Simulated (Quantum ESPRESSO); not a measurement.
# Al5In3As8 (In on 38 % of the Al sites, one arrangement): unfolded bands, part 2 of 5

Aim: the bands of Al5In3As8 (In on 38 % of the Al sites, one arrangement) unfolded onto the small cell's zone, to see what the second element does to them. Spin–orbit coupling is left out of the bands unless a step names it.

Quantum ESPRESSO 7.5; DFT, LDA, plane waves, ultrasoft GBRV pseudopotentials, scalar-relativistic.

So far, gap on the k-mesh (eV): step 2 (relaxing the atoms) 0.768.

The structure was built from a prototype and need not be the compound's stable phase.

## 3. Self-consistent run

The self-consistent run comes first.

scf.in

```
&control
  calculation = 'scf'
  prefix = 'pes'
  outdir = './tmp'
  pseudo_dir = './pp'
  tprnfor = .true.
  tstress = .true.
/
&system
  ibrav = 0
  nat = 16
  ntyp = 3
  ecutwfc = 40.0
  ecutrho = 200.0
  occupations = 'smearing'
  nbnd = 67
  smearing = 'fd'
  degauss = 0.00147
/
&electrons
  conv_thr = 9.6e-08
  mixing_beta = 0.5
  electron_maxstep = 120
/
ATOMIC_SPECIES
Al 26.9815 al_lda_v1.uspp.F.UPF
In 114.8180 in_lda_v1.4.uspp.F.UPF
As 74.9216 as_lda_v1.uspp.F.UPF
CELL_PARAMETERS angstrom
 0.000000000 5.809876650 5.809876650
 5.809876650 0.000000000 5.809876650
 5.809876650 5.809876650 0.000000000
ATOMIC_POSITIONS crystal
Al 0.000532650 -0.000148300 -0.000236050
Al 0.000532650 -0.000148300 0.499851700
Al 0.001593730 0.499468760 -0.000531240
Al 0.000532650 0.499763950 0.499851700
In 0.498649120 0.001574050 -0.000111590
Al 0.499456670 0.000181110 0.500181110
In 0.498649120 0.499888410 -0.000111590
In 0.498649120 0.499888410 0.501574050
As 0.109842230 0.130149710 0.130004030
As 0.125025890 0.124991370 0.624991370
As 0.109842230 0.630004030 0.130004030
As 0.109842230 0.630004030 0.630149710
As 0.635271150 0.114601640 0.135525580
As 0.635271150 0.114601640 0.614601640
As 0.641038230 0.619653920 0.119653920
As 0.635271150 0.635525580 0.614601640
K_POINTS automatic
4 4 4 0 0 0
```

Command:

```sh
$ OMP_NUM_THREADS=1 mpirun -n 8 pw.x -nk 8 -in scf.in > scf.out
```

The log of the run:

```text
[banner, memory and clock lines left out]
Program PWSCF v.7.5 starts

          URL

     Message from routine setup:
     using ibrav=0 with symmetry is DISCOURAGED, use correct ibrav instead

     G-vector sticks info

     bravais-lattice index     =            0
     lattice parameter (alat)  =      15.5268  a.u.
     unit-cell volume          =    2646.8378 (a.u.)^3
     number of atoms/cell      =           16
     number of atomic types    =            3
     number of electrons       =        94.00
     number of Kohn-Sham states=           67
     kinetic-energy cutoff     =      40.0000  Ry
     charge density cutoff     =     200.0000  Ry
     scf convergence threshold =      9.6E-08
     mixing beta               =       0.5000
     number of iterations used =            8  plain     mixing
     Exchange-correlation= SLA  PZ   NOGX NOGC
                           (   1   1   0   0   0   0   0)

     celldm(1)=  15.526758  celldm(2)=   0.000000  celldm(3)=   0.000000
     celldm(4)=   0.000000  celldm(5)=   0.000000  celldm(6)=   0.000000

     crystal axes: (cart. coord. in units of alat)
               a(1) = (   0.000000   0.707107   0.707107 )
               a(2) = (   0.707107   0.000000   0.707107 )
               a(3) = (   0.707107   0.707107   0.000000 )

     reciprocal axes: (cart. coord. in units 2 pi/alat)
               b(1) = ( -0.707107  0.707107  0.707107 )
               b(2) = (  0.707107 -0.707107  0.707107 )
               b(3) = (  0.707107  0.707107 -0.707107 )

     PseudoPot. # 1 for Al read from file:
     ./pp/al_lda_v1.uspp.F.UPF
     Pseudo is Ultrasoft + core correction, Zval =  3.0
     Generated by new atomic code, or converted to UPF format
     Using radial grid of  893 points,  3 beta functions with:
                l(1) =   0
                l(2) =   1
                l(3) =   2
     Q(r) pseudized with  8 coefficients,  rinner =    0.900   0.900   0.900
                                                       0.900   0.900

     PseudoPot. # 2 for In read from file:
     ./pp/in_lda_v1.4.uspp.F.UPF
     Pseudo is Ultrasoft + core correction, Zval = 13.0
     Generated by new atomic code, or converted to UPF format
     Using radial grid of  889 points,  6 beta functions with:
                l(1) =   0
                l(2) =   0
                l(3) =   1
                l(4) =   1
                l(5) =   2
                l(6) =   2
     Q(r) pseudized with  6 coefficients,  rinner =    1.400   1.400   1.400
                                                       1.400   1.400

     PseudoPot. # 3 for As read from file:
     ./pp/as_lda_v1.uspp.F.UPF
     Pseudo is Ultrasoft + core correction, Zval =  5.0
     Generated by new atomic code, or converted to UPF format
     Using radial grid of  875 points,  6 beta functions with:
                l(1) =   0
                l(2) =   0
                l(3) =   1
                l(4) =   1
                l(5) =   2
                l(6) =   2
     Q(r) pseudized with  8 coefficients,  rinner =    1.300   1.300   1.300
                                                       1.300   1.300

     atomic species   valence    mass     pseudopotential
     Al                3.00    26.98150     Al( 1.00)
     In               13.00   114.81800     In( 1.00)
     As                5.00    74.92160     As( 1.00)

      6 Sym. Ops. (no inversion) found ( 4 have fractional translation)

   Cartesian axes

     site n.     atom                  positions (alat units)
         1        Al     tau(   1) = (  -0.0002718   0.0002097   0.0002718  )
         2        Al     tau(   2) = (   0.3533437   0.3538252   0.0002718  )
         3        Al     tau(   3) = (   0.3528021   0.0007513   0.3543047  )
         4        Al     tau(   4) = (   0.7068350   0.3538252   0.3537631  )
         5        In     tau(   5) = (   0.0010341   0.3525193   0.3537112  )
         6        Al     tau(   6) = (   0.3538095   0.7068507   0.3532973  )
         7        In     tau(   7) = (   0.3533956   0.3525193   0.7060727  )
         8        In     tau(   8) = (   0.7081409   0.7072646   0.7060727  )
         9        As     tau(   9) = (   0.1839565   0.1695969   0.1696999  )
        10        As     tau(  10) = (   0.5303179   0.5303423   0.1767889  )
        11        As     tau(  11) = (   0.5374069   0.1695969   0.5231503  )
        12        As     tau(  12) = (   0.8910633   0.5232533   0.5231503  )
        13        As     tau(  13) = (   0.1768667   0.5450356   0.5302401  )
        14        As     tau(  14) = (   0.5156246   0.8837935   0.5302401  )
        15        As     tau(  15) = (   0.5227696   0.5378906   0.8914440  )
        16        As     tau(  16) = (   0.8839734   0.8837935   0.8985890  )

     number of k points=    13  Fermi-Dirac smearing, width (Ry)=  0.0015
                       cart. coord. in units 2pi/alat
        k(    1) = (   0.0000000   0.0000000   0.0000000), wk =   0.0312500
        k(    2) = (   0.1767767   0.1767767  -0.1767767), wk =   0.1875000
        k(    3) = (  -0.3535534  -0.3535534   0.3535534), wk =   0.0937500
        k(    4) = (   0.3535534   0.0000000   0.0000000), wk =   0.1875000
        k(    5) = (  -0.1767767  -0.5303301   0.5303301), wk =   0.3750000
        k(    6) = (   0.0000000  -0.3535534   0.3535534), wk =   0.1875000
        k(    7) = (  -0.7071068   0.0000000   0.0000000), wk =   0.0937500
        k(    8) = (  -0.7071068   0.3535534   0.0000000), wk =   0.1875000
        k(    9) = (   0.1767767  -0.1767767  -0.1767767), wk =   0.0625000
        k(   10) = (  -0.3535534   0.3535534   0.3535534), wk =   0.0312500
        k(   11) = (  -0.5303301   0.1767767   0.5303301), wk =   0.1875000
        k(   12) = (   0.5303301  -0.5303301   0.1767767), wk =   0.1875000
        k(   13) = (  -0.3535534   0.0000000   0.3535534), wk =   0.1875000

     Dense  grid:   126309 G-vectors     FFT dimensions: (  72,  72,  72)

     Smooth grid:    90249 G-vectors     FFT dimensions: (  64,  64,  64)

     Initial potential from superposition of free atoms

     starting charge      89.4874, renormalised to      94.0000
     Starting wfcs are   79 randomized atomic wfcs

     per-process dynamical memory:   144.0 Mb

     Self-consistent Calculation

     iteration #  1     ecut=    40.00 Ry     beta= 0.50
     Davidson diagonalization with overlap
     ethr =  1.00E-02,  avg # of iterations =  3.6

     total energy              =    -750.66768055 Ry
     estimated scf accuracy    <       2.67833838 Ry

     iteration #  2     ecut=    40.00 Ry     beta= 0.50
     Davidson diagonalization with overlap
     ethr =  2.85E-03,  avg # of iterations =  2.0

     total energy              =    -751.38726017 Ry
     estimated scf accuracy    <       0.17157761 Ry

     iteration #  3     ecut=    40.00 Ry     beta= 0.50
     Davidson diagonalization with overlap
     ethr =  1.83E-04,  avg # of iterations =  5.8

     total energy              =    -751.40761132 Ry
     estimated scf accuracy    <       0.02065980 Ry

     iteration #  4     ecut=    40.00 Ry     beta= 0.50
     Davidson diagonalization with overlap
     ethr =  2.20E-05,  avg # of iterations = 10.0

     total energy              =    -751.40908465 Ry
     estimated scf accuracy    <       0.00496086 Ry

     iteration #  5     ecut=    40.00 Ry     beta= 0.50
     Davidson diagonalization with overlap
     ethr =  5.28E-06,  avg # of iterations =  4.4

     total energy              =    -751.40982741 Ry
     estimated scf accuracy    <       0.00029379 Ry

     iteration #  6     ecut=    40.00 Ry     beta= 0.50
     Davidson diagonalization with overlap
     ethr =  3.13E-07,  avg # of iterations =  4.2

     total energy              =    -751.40993465 Ry
     estimated scf accuracy    <       0.00003136 Ry

     iteration #  7     ecut=    40.00 Ry     beta= 0.50
     Davidson diagonalization with overlap
     ethr =  3.34E-08,  avg # of iterations =  4.0

     total energy              =    -751.40995161 Ry
     estimated scf accuracy    <       0.00000343 Ry

     iteration #  8     ecut=    40.00 Ry     beta= 0.50
     Davidson diagonalization with overlap
     ethr =  3.65E-09,  avg # of iterations =  4.0

     total energy              =    -751.40995230 Ry
     estimated scf accuracy    <       0.00000044 Ry

     iteration #  9     ecut=    40.00 Ry     beta= 0.50
     Davidson diagonalization with overlap
     ethr =  4.64E-10,  avg # of iterations =  3.8

     End of self-consistent calculation

          k = 0.0000 0.0000 0.0000 ( 11311 PWs)   bands (ev):

    -8.8584  -8.7748  -8.7748  -8.7405  -8.6674  -8.6674  -8.6574  -8.6574
    -8.6214  -8.5851  -8.5616  -8.5616  -8.5481  -8.5481  -8.5248  -6.5872
    -5.1781  -5.1665  -5.1665  -5.0897  -4.5851  -4.5851  -4.5097  -0.4508
    -0.4508  -0.4410  -0.2319  -0.2293  -0.2252  -0.2252   3.0272   3.0272
     3.0660   3.0815   3.1158   3.1158   4.2688   4.3046   4.3046   4.4492
     4.4492   4.5555   4.5555   4.5971   5.2933   5.4537   5.4537   6.2218
     6.5076   6.6449   6.6449   6.8747   6.8747   6.9672   7.0816   7.3108
     7.3108   7.6918   9.3332   9.3332   9.4001   9.8380   9.8380   9.9444
     9.9445  10.0829  10.0983

          k = 0.1768 0.1768-0.1768 ( 11342 PWs)   bands (ev):

    -8.8480  -8.7748  -8.7692  -8.7382  -8.6733  -8.6688  -8.6655  -8.6543
    -8.6260  -8.5807  -8.5630  -8.5587  -8.5531  -8.5484  -8.5311  -6.4278
    -5.4407  -5.1262  -5.1074  -5.0495  -4.6895  -4.6893  -4.6131  -0.2790
    -0.2717  -0.1868  -0.0464  -0.0237  -0.0147   0.3202   2.6391   2.6462
     2.6717   3.1871   3.2174   3.2589   3.4148   3.5073   3.6071   3.8872
     4.1009   4.1380   4.2498   4.5743   4.6000   5.1903   5.2933   6.8872
     7.0125   7.0770   7.1416   7.2500   7.7136   7.7513   7.8574   8.0848
     8.0989   8.3793   9.4099   9.6025   9.6165   9.6810   9.7013   9.8999
    10.0750  10.1804  10.5299

          k =-0.3536-0.3536 0.3536 ( 11276 PWs)   bands (ev):

[...]
10.3879  10.7870  10.9530

          k = 0.3536 0.0000 0.0000 ( 11346 PWs)   bands (ev):

[...]
10.2004  10.3235  10.4262

          k =-0.1768-0.5303 0.5303 ( 11307 PWs)   bands (ev):

[...]
10.6110  10.7125  10.8436

          k = 0.0000-0.3536 0.3536 ( 11330 PWs)   bands (ev):

[...]
10.6525  10.8472  10.9357

          k =-0.7071 0.0000 0.0000 ( 11278 PWs)   bands (ev):

[...]
10.7770  10.8133  10.9598

          k =-0.7071 0.3536 0.0000 ( 11320 PWs)   bands (ev):

[...]
10.4710  10.7080  10.7903

          k = 0.1768-0.1768-0.1768 ( 11342 PWs)   bands (ev):

[...]
10.2133  10.2135  10.5341

          k =-0.3536 0.3536 0.3536 ( 11276 PWs)   bands (ev):

[...]
10.4416  10.5866  10.9800

          k =-0.5303 0.1768 0.5303 ( 11307 PWs)   bands (ev):

[...]
10.6730  10.6893  10.7669

          k = 0.5303-0.5303 0.1768 ( 11307 PWs)   bands (ev):

[...]
10.5775  10.6287  10.7960

          k =-0.3536 0.0000 0.3536 ( 11330 PWs)   bands (ev):

    -8.8474  -8.7757  -8.7697  -8.7393  -8.6730  -8.6684  -8.6648  -8.6542
    -8.6262  -8.5806  -8.5632  -8.5589  -8.5532  -8.5484  -8.5312  -6.1769
    -5.5104  -5.4961  -5.0302  -4.9998  -4.8392  -4.7566  -4.5803  -0.1507
    -0.1424  -0.0558   0.3083   0.3279   0.6637   0.8062   1.9469   2.5397
     2.5686   2.6643   2.7580   2.8361   3.1805   3.2525   3.4233   3.6963
     3.7931   3.8440   3.9731   4.0981   4.2782   4.4113   5.2599   7.3571
     7.7742   7.8523   7.9037   8.0114   8.0800   8.5261   8.5652   8.6912
     8.7589   9.3234   9.4404   9.4848   9.6285   9.7811   9.8622  10.0699
    10.5550  10.8315  10.9179

     the Fermi energy is     5.8437 ev

!    total energy              =    -751.40995238 Ry
     estimated scf accuracy    <       0.00000007 Ry
     smearing contrib. (-TS)   =      -0.00000000 Ry
     internal energy E=F+TS    =    -751.40995238 Ry

     The total energy is F=E-TS. E is the sum of the following terms:
     one-electron contribution =    -221.30797469 Ry
     hartree contribution      =     164.04745937 Ry
     xc contribution           =    -381.84047800 Ry
     ewald contribution        =    -312.30895906 Ry

     convergence has been achieved in   9 iterations

     Forces acting on atoms (cartesian axes, Ry/au):

     atom    1 type  1   force =    -0.00027395   -0.00005062    0.00027395
     atom    2 type  1   force =     0.00005062    0.00027395    0.00027395
     atom    3 type  1   force =    -0.00017765    0.00017765    0.00017765
     atom    4 type  1   force =    -0.00027395    0.00027395   -0.00005062
     atom    5 type  2   force =     0.00021413   -0.00021413   -0.00009537
     atom    6 type  1   force =     0.00041491   -0.00041491   -0.00041491
     atom    7 type  2   force =     0.00009537   -0.00021413   -0.00021413
     atom    8 type  2   force =     0.00021413   -0.00009537   -0.00021413
     atom    9 type  3   force =    -0.00035413    0.00035413    0.00013550
     atom   10 type  3   force =     0.00008855   -0.00008855   -0.00008855
     atom   11 type  3   force =    -0.00013550    0.00035413    0.00035413
     atom   12 type  3   force =    -0.00035413    0.00013550    0.00035413
     atom   13 type  3   force =    -0.00013376   -0.00059572    0.00013376
     atom   14 type  3   force =     0.00059572    0.00013376    0.00013376
     atom   15 type  3   force =     0.00016343   -0.00016343   -0.00016343
     atom   16 type  3   force =    -0.00013376    0.00013376   -0.00059572

     Total force =     0.001859     Total SCF correction =     0.000338
     SCF correction compared to forces is large: reduce conv_thr to get better values

     Computing stress (Cartesian axis) and pressure

          total   stress  (Ry/bohr**3)                   (kbar)     P=      -12.42
  -0.00008440  -0.00000024  -0.00000024          -12.42       -0.03       -0.03
  -0.00000024  -0.00008440   0.00000024           -0.03      -12.42        0.03
  -0.00000024   0.00000024  -0.00008440           -0.03        0.03      -12.42

     XML data file, charge density, pseudopotentials, collected wavefunctions

                                        0.00s GPU  (      85 calls)
```

Elapsed: 49 s, on 8 MPI ranks of Intel Xeon Platinum 8559C (Emerald Rapids), shared host; 6.5 min of CPU time.

This step gave:

```
Fermi energy      : 5.844 eV
pressure          : -1.242 GPa
gap on the k-mesh : 0.7681 eV
```

At this level the gap is 0.77 eV on the k-mesh of the self-consistent run, which can miss the band edges.

[end of part 2 of 5]

[Logs are printed without paths, hosts, clocks, repeated set-up lines and the standing remarks that a program may print on its own settings, such as how far it seeks lower states.]

[Hosts, paths, dates, database ids (printed as entryN), source tags and the programs' standing remarks are cut or masked in the printed files.]

[Maps of the electrostatic potential energy from the unnamed code leave out the sawtooth potential of an applied field or a dipole correction, so their vacuum need not be flat; work functions include it.]
